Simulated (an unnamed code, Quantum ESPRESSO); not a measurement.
# YSc in the Bh ordering: electron–phonon coupling with Quantum ESPRESSO, part 3 of 4

Each step names its level of theory.

So far, highest frequency, solved or plainly interpolated (cm⁻¹): step 4 (second program, linear response: cold smearing of 0.2 eV) 197. The relaxed cell has a = 3.449, c = 5.315 Å (conventional setting).

The structure was built from a prototype and need not be the compound's stable phase.

### Step 5. Coupling and resistivity: cold smearing of 0.2 eV

The cheapest meshes give a first estimate and the cost of a run.

This step: DFT PBEsol, scalar-relativistic, plane waves, PAW (unnamed code).

The input, input.yaml:

```yaml
crystal:
  lattice:
    - [3.4494148016, 2.8856e-06, 0.0]
    - [-1.7247098998, 2.9872794035, 0.0]
    - [0.0, 0.0, 5.3145291292]
  atoms:
    - { symbol: Sc, position: [0.3333333333, 0.6666666667, 0.25] }
    - { symbol: "Y", position: [0.6666666667, 0.3333333333, 0.75] }
kpoints:
  mp_grid: { grid: [6, 6, 4] }
hamiltonian:
  xc: pbesol
scf:
  occupations: { method: cold, width: 0.2 }
output:
  eigenvalues: true
phonons:
  method: dfpt
  qmesh: [2, 2, 2]
  temperatures: { t_max: 1000, t_step: 50 }
  qpath:
    path:
      - [[0.0, 0.0, 0.0], [0.5, 0.0, 0.0], [0.33333333, 0.33333333, 0.0], [0.0, 0.0, 0.0], [0.0, 0.0, 0.5], [0.5, 0.0, 0.5], [0.33333333, 0.33333333, 0.5], [0.0, 0.0, 0.5]]
      - [[0.5, 0.0, 0.5], [0.5, 0.0, 0.0]]
      - [[0.33333333, 0.33333333, 0.5], [0.33333333, 0.33333333, 0.0]]
    npoints: 10
  electrical_resistivity:
    mesh: [8, 8, 8]
    temperatures: [20.0, 50.0, 77.0, 100.0, 150.0, 200.0, 300.0, 400.0, 600.0, 800.0]
  electron_occupations: "off"
```

Started as:

```bash
$ dft run input.yaml --threads 4 --pin off --max-ram 8192MiB --backend cpu --events-out ev --progress --plain --runs-dir out
```

Numbers of over 12 decimals in the logs are rounded to 6 here.

What it wrote:

```text
Warning: phonons: the dynamical matrix that this run interpolates holds no multipole term above the dipole-dipole one, and a site of this crystal is no centre of inversion, so its interpolated transverse optical and acoustic branches and sound speeds can stay off near Gamma, and the density of states and the thermodynamics with them. What a run solves at a wave vector of phonons.qpoints, Gamma apart, where the deck admits one, is free of this, and under fd what a larger phonons.supercell samples
[...]
Crystal: 2 atoms, lattice volume = 54.763 Å³
Basis set: ecut = 420 eV, 1085 PW (Γ), exchange–correlation on 48×48×72 points (8 copies of the dense FFT grid, shifted against one another)
Bands: 15, of which v1, the nominal top of the filled ones, is band 11 counted from 1 (10 counted from 0)
Symmetry: 12 space group operations
k-points: 21 of 144 (time reversal used)
[...]
SCF iter   1: F=—  HF=-5906.368303 eV  |F-HF|=—  |Δ(HF+E_count)|=         —  Δρ=3.89e-3  dr2=1.17e-2  ethr=1.77e-3  ⟨swp⟩=4.0  Hψ=1235  notcnv=0
[...]
SCF iter   9: F=-5906.365997 eV  HF=-5906.365997 eV  |F-HF|=1.82e-12  |Δ(HF+E_count)|=    0.00e0  S|Δr|=    0.00e0  Δρ=2.89e-8  dr2=5.71e-13  ethr=1.00e-12  ⟨swp⟩=5.4  Hψ=1235  notcnv=0
SCF 1 converged in 9 iterations: F = -5906.365997 eV  dr2 = 5.71e-13
[...]
iter 1 solved again at ethr=5.00e-8 eV; its pass at ethr=3.10e-3 eV (dr2=1.10e-5 eV) is discarded
SCF iter   1: F=—  HF=-5906.365997 eV  |F-HF|=—  |Δ(HF+E_count)|=         —  Δρ=7.42e-7  dr2=2.61e-10  ethr=5.00e-8  ⟨swp⟩=3.0  Hψ=2206  notcnv=0
eigensolver tolerance schedule: the retry pair's looser diagonalisation over-reported the residual by 42193.00 of it (diagonalisation noise at 2.13 of the residual, at the tolerance the schedule requests for it); recorded, not acted on — ethr = c·dr2/N_el stays at c = 1.0e-1
[...]
SCF iter   2: F=—  HF=-5906.365997 eV  |F-HF|=—  |Δ(HF+E_count)|=   8.45e-8  S|Δr|=    0.00e0  Δρ=5.52e-7  dr2=2.79e-10  ethr=1.18e-12  ⟨swp⟩=3.1  Hψ=751  notcnv=0
[...]
SCF iter   5: F=-5906.365997 eV  HF=-5906.365997 eV  |F-HF|=5.46e-12  |Δ(HF+E_count)|=  5.46e-12  S|Δr|=    0.00e0  Δρ=1.32e-7  dr2=8.08e-12  ethr=1.00e-12  ⟨swp⟩=1.0  Hψ=714  notcnv=0
SCF 2 converged in 5 iterations: F = -5906.365997 eV  dr2 = 8.08e-12
phonons: the bands overlap, so this run is a metal and interpolates without the dipole-dipole term. If the crystal is really an insulator or semiconductor, its LO-TO splitting is missing
NSCF: frozen V_eff on 21 k-points
[...]
DFPT response loops at q = (0, 0, 0) (fractional): preconditioner auto → Kerker (q_TF=auto, 2.344 Å⁻¹) (partly filled bands, converged f_vac=0.000); β = 1.00, the filter's whole step (`scf.mixing.beta` (0.50) is not read by the response loops under this deck's `scf.mixing.preconditioner`; to damp them name `kerker` or `kerker_dos`, under which they read `scf.mixing.beta`, and type it under 1.00, their step now; both keys bind the ground state too); Broyden in place of MSR1
[...]
SCF iter   1: F=—  HF=-5906.368303 eV  |F-HF|=—  |Δ(HF+E_count)|=         —  Δρ=3.89e-3  dr2=1.17e-2  ethr=1.77e-3  ⟨swp⟩=4.0  Hψ=1235  notcnv=0
[...]
SCF iter   9: F=-5906.365997 eV  HF=-5906.365997 eV  |F-HF|=9.09e-13  |Δ(HF+E_count)|=  6.37e-12  S|Δr|=    0.00e0  Δρ=2.83e-8  dr2=5.39e-13  ethr=1.00e-12  ⟨swp⟩=2.8  Hψ=682  notcnv=0
SCF 3 converged in 9 iterations: F = -5906.365997 eV  dr2 = 5.39e-13
[...]
SCF converged after 9 iterations
Stability not checked: this state was not tested for a lower state beside it, because cold or Methfessel-Paxton smearing, or corrected tetrahedra, fill the levels in a way that the test cannot read (fill_not_monotonic; see scf.lower_state_search)
Free energy (F): -5906.365997 eV
[...]
Internal energy: -5906.356732 eV  (E = F + TS)
E sigma→0 (E₀):  -5906.362909 eV
Entropy (-TS):   -0.009265 eV (-4.632 meV/atom)
Fermi energy:    9.784909 eV
[...]
--- Band table (eV; the first three rows and the last of 21) ---
  k-point 0: bands = [... 7 lower, -12.1435, 4.8040, 7.9232, 10.7741, 11.2799, 11.2799, 11.7172, 12.0005]
  k-point 1: bands = [... 7 lower, -12.1438, 5.2432, 7.5541, 10.4860, 11.1514, 11.1514, 11.4244, 11.6211]
  k-point 2: bands = [... 7 lower, -12.1440, 6.3216, 6.4423, 10.6855, 10.8118, 11.1514, 11.1514, 11.3156]
  k-point 20: bands = [... 7 lower, -12.3813, 9.0750, 9.2084, 9.5648, 9.6478, 10.0560, 10.2424, 12.2586]
--- Phonons (Γ-DFPT): 4 representative perturbations + reference (Σ response iterations 16) ---
  ASR residual: 2.743e-5 → 0.000e0 eV/Å²; symmetrization residual: 3.226e-7 eV/Å²
  ASR residual per site (eV/Å²): 1.42e-5 2.74e-5
  Γ frequencies (cm⁻¹): 0.00 0.00 0.00 113.22 113.22 197.64
--- Phonons (arbitrary-q DFPT): 4 irreducible q on the 2×2×2 mesh ---
  q = [0.0000, 0.0000, 0.0000] (star 1, of the zone-centre solve; hermiticity 1.50e-7, symmetrization 5.75e-9): -0.00 -0.00 0.00 113.22 113.22 197.64
  q = [0.0000, 0.0000, -0.5000] (star 1, 4 solved perturbations in 162 linear systems a pass and spin channel, the states on 60 of 144 k-point pairs; hermiticity 3.79e-8, symmetrization 3.18e-8): 66.82 66.82 92.07 92.07 117.94 167.78
[...]
sum rule: each row above includes the acoustic sum rule's correction from the zone centre's row sums; it moved no ω² by more than (0.29 cm⁻¹)²
  mesh force constants: q→R imaginary residual 6.82e-18; ASR residual 2.743e-5 → 0.000e0 eV/Å²; symmetrization residual 5.329e-15 eV/Å²
  interpolated dispersion: 93 rows × 6 modes
  density of states and harmonic sums: on the 22×22×12 q-mesh, interpolated from the force constants of a 2×2×2 supercell (no non-analytic term)
  largest difference from the sums on the solved wave vectors: F 7.80e-2 eV, S 1.10e-4 and C_V 3.23e-5 eV/K
  zero-point energy: 0.048411 eV/cell   skipped modes (ω ≤ 0): 3   left out of the sums: 8.61e-5 of the cell's modes: C_V's classical limit lies that fraction below 3 k_B per atom; for a crystal, a wire or a layer, F and S can be off by more, and a phonons.interpolated_qmesh denser along its periods is the remedy for the sampling
--- Electrical resistivity: potentials and phonons of a 2×2×2 supercell ---
  scattering by harmonic phonons alone, with no dipole-dipole term; scattering by other electrons, impurities, surfaces and spin disorder is left out, and so is spin–orbit coupling
  the resistivity is that of a variational response, whose dependence on the energy is improved iteratively
  at the Fermi level of each mesh (of a tensor a third of its trace):
           mesh   spin    states/(eV spin)  plasma energy (eV)         λ      λ_tr    ħω_log (meV)
          8×8×8                     1.7901              3.7441    0.5223    0.5821          14.841
          4×4×4                     1.8238              3.0166    0.5042    0.5855          14.891
  resistivity on the deck's mesh, µΩ·cm:
     T (K)       trace/3  mesh converged            xx            yy            zz    lowest order   relaxation time
     20.00     6.2834e-2              no     7.8079e-2     7.8079e-2     3.2344e-2       1.1738e-1         7.7820e-2
     50.00      2.8089e0              no      3.3967e0      3.3967e0      1.6334e0        3.6607e0          2.8283e0
     77.00      8.2358e0              no      9.9549e0      9.9549e0      4.7977e0        9.2465e0          7.9238e0
    100.00      1.3293e1              no      1.6069e1      1.6069e1      7.7415e0        1.4239e1          1.2630e1
    150.00      2.3844e1              no      2.8790e1      2.8790e1      1.3952e1        2.4800e1          2.2493e1
    200.00      3.3860e1              no      4.0812e1      4.0812e1      1.9956e1        3.5024e1          3.1901e1
    300.00      5.3449e1              no      6.4182e1      6.4182e1      3.1983e1        5.5285e1          5.0356e1
    400.00      7.3126e1              no      8.7507e1      8.7507e1      4.4364e1        7.5890e1          6.8947e1
    600.00      1.1324e2              no      1.3468e2      1.3468e2      7.0370e1        1.1855e2          1.0687e2
    800.00      1.5382e2              no      1.8178e2      1.8178e2      9.7898e1        1.6249e2          1.4510e2
  mean free path at 20 K (of a tensor a third of its trace): 2302 nm by what each carries, 1913 by the Fermi surface alone
  Hall coefficient in a weak field at 20 K (a third of the trace): -5.628e-11 m³/C (how far it moves between the two finest meshes is not known); by each state's relaxation time: -8.983e-11 m³/C; by a constant relaxation time: -3.178e-11 m³/C
[...]
the resistivity times a path that all electrons share, by the Fermi surface of the deck's mesh alone (a third of the trace): 1.170e-15 Ω·m²
  not converged in the mesh (λ; λ_tr; the resistivity at 20 K by 84.73 %; the resistivity at 50 K by 71.83 %; the resistivity at 77 K by 68.35 %; the resistivity at 100 K by 66.12 %; the resistivity at 150 K by 63.71 %; the resistivity at 200 K by 62.55 %; the resistivity at 300 K by 60.95 %; the resistivity at 400 K by 59.39 %; the resistivity at 600 K by 56.64 %; the resistivity at 800 K by 54.84 %): between neighb [...]
  vibrations of 8 cells: unjudged by the run; compare a larger repeat
  the changes of the potential over all sites missed a rigid shift's by 0.00 % (the site terms' by 0.06 %)
  between the force constants' wavevectors the phonons are obtained by Fourier interpolation alone: phonons.electron_occupations is off
```

Run time: 45 s. Hardware: 4 threads of Arm Neoverse V1, shared host; peak memory 0.64 GiB.

In the SCF lines HF is the Harris–Foulkes energy and dr2 the Hartree energy of the density residual, in eV; the loop may stop once dr2 is under the threshold and the program's other checks hold. Hψ counts applications of the Hamiltonian.

This step gave:

```
zero point energy                                                              : 0.04841 eV/cell
share of imaginary modes in the plain interpolation between solved wavevectors : 0
highest frequency, solved or plainly interpolated                              : 197.6 cm⁻¹
Debye temperature (second moment)                                              : 252 K
resistivity at 300 K                                                           : 53.45 μΩ cm, mean of the axes
coupling constant λ                                                            : 0.5223
density of states at the Fermi level                                           : 1.79 states/eV a spin and cell
log mean phonon energy ħω_log                                                  : 14.84 meV
transport coupling constant λ_tr                                               : 0.5881, 0.5881, 0.5699 (xx, yy, zz)
Drude plasma energy                                                            : 3.247, 3.247, 4.579 eV (xx, yy, zz)
resistivity times mean free path                                               : 14.1, 14.1, 6.877 × 10⁻¹⁶ Ω m² (xx, yy, zz)
second-moment phonon energy ħω₂                                                : 16.08 meV, from the broadened α²F curve
coupling λ by branch                                                           : 0.111, 0.0945, 0.088, 0.0858, 0.09, 0.0535 (branches by rank of frequency)
```

Solved on the 2×2×2 mesh alone; all other wavevectors are interpolated. The phonon branches at the labelled points (cm⁻¹):

```tsv
point	branch 1	branch 2	branch 3	branch 4	branch 5	branch 6
Γ	0	0	0	113	113	198
halfway	65	69	101	147	148	196
M	91	106	150	169	175	190
halfway	112	116	156	163	175	185
K	128	137	151	162	174	179
halfway	80	81	110	152	155	195
Γ	0	0	0	113	113	198
halfway	41	41	75	106	106	187
A	67	67	92	92	118	168
halfway	89	98	110	120	129	171
L	90	107	130	143	149	181
halfway	89	112	133	145	151	179
H	88	116	138	148	154	177
halfway	96	97	115	126	134	172
A	67	67	92	92	118	168
jump to L	90	107	130	143	149	181
halfway	96	98	142	159	162	185
M	91	106	150	169	175	190
jump to H	88	116	138	148	154	177
halfway	109	134	135	158	164	179
K	128	137	151	162	174	179
```

The phonon branches as a text plot (rows in cm⁻¹):

```
    193 |*********       *******                            *
    185 |         **   **       *                       ****
    177 |       *******          *     ************         *****
    169 |      ****    **         *****            *****   **  *
    161 |     *    ******                                 *   ***
    152 |    *  *** ***  *               ********       ** ***  *
    144 |      *       *  *             ******* ***     * *    *
    136 |   *        *  *  *           **   ***** **     *   ****
    128 |  *  *     ***               ******     * **   *     * *
    119 |**  *     *   *    **    ******      *** ******     * *
    111 |*        *     **    **      *    ***   *   *
    103 |      ****     *       **   *  ***       * *** ** ** *
     95 |     * **        *       ********       *** *********
     86 |   *  *                     **   *******   *
     78 |    **          *      *   **               **
     70 |    *             *       **                 **
     62 |  *              *       *
     54 |   *              *     *
     45 | **               **  *
     37 |                   *   *
     29 | *                 ** *
     21 |*                   *
     12 |*                   *
      4 |                     *
         Γ      M    K        Γ   A       L    H       A|L M|H  K
```

The Eliashberg function α²F has structure finer than the step of the table below, so its rows give means over 1 meV, whole bins alone (the curve runs from 0.096 to 24.4 meV). Peaks (meV: height): α²F 11.4: 0.678, 18.5: 0.571, 22.3: 0.403; α²F tr 11.4: 0.974, 18.5: 0.634, 22.3: 0.563.

Eliashberg function α²F against phonon energy; means over each step:

```tsv
phonon energy (meV)	α²F	α²F tr
1	3.2e-6	0
2	1.4e-4	3.9e-5
3	6.9e-4	2.6e-4
4	0.00255	0.00103
5	0.00637	0.00292
6	0.0119	0.00609
7	0.0196	0.0116
8	0.0325	0.0227
9	0.0540	0.0433
10	0.0889	0.0829
11	0.306	0.394
12	0.315	0.399
13	0.241	0.284
14	0.207	0.225
15	0.206	0.203
16	0.279	0.309
17	0.350	0.408
18	0.456	0.507
19	0.429	0.494
20	0.310	0.319
21	0.149	0.136
22	0.267	0.345
23	0.245	0.307
```

Resistivity, by row:

```tsv
T (K)	ρ_xx (μΩ cm)	ρ_yy	ρ_zz	ρ by Ziman's lowest order, mean	ρ by relaxation times, mean	within 2 % of the coarser mesh
20	0.07808	0.07808	0.03234	0.1174	0.07782	no
50	3.397	3.397	1.633	3.661	2.828	no
77	9.955	9.955	4.798	9.247	7.924	no
100	16.07	16.07	7.741	14.24	12.63	no
150	28.79	28.79	13.95	24.8	22.49	no
200	40.81	40.81	19.96	35.02	31.9	no
300	64.18	64.18	31.98	55.29	50.36	no
400	87.51	87.51	44.36	75.89	68.95	no
600	134.7	134.7	70.37	118.5	106.9	no
800	181.8	181.8	97.9	162.5	145.1	no
```

(Continued in part 4 of 4.)

[Logs are printed without paths, hosts, clocks, repeated set-up lines and the standing remarks that a program may print on its own settings, such as how far it seeks lower states.]

[Hosts, paths, dates, database ids (printed as entryN), source tags and the programs' standing remarks are cut or masked in the printed files.]

[This study's Quantum ESPRESSO runs used version 7.5.]
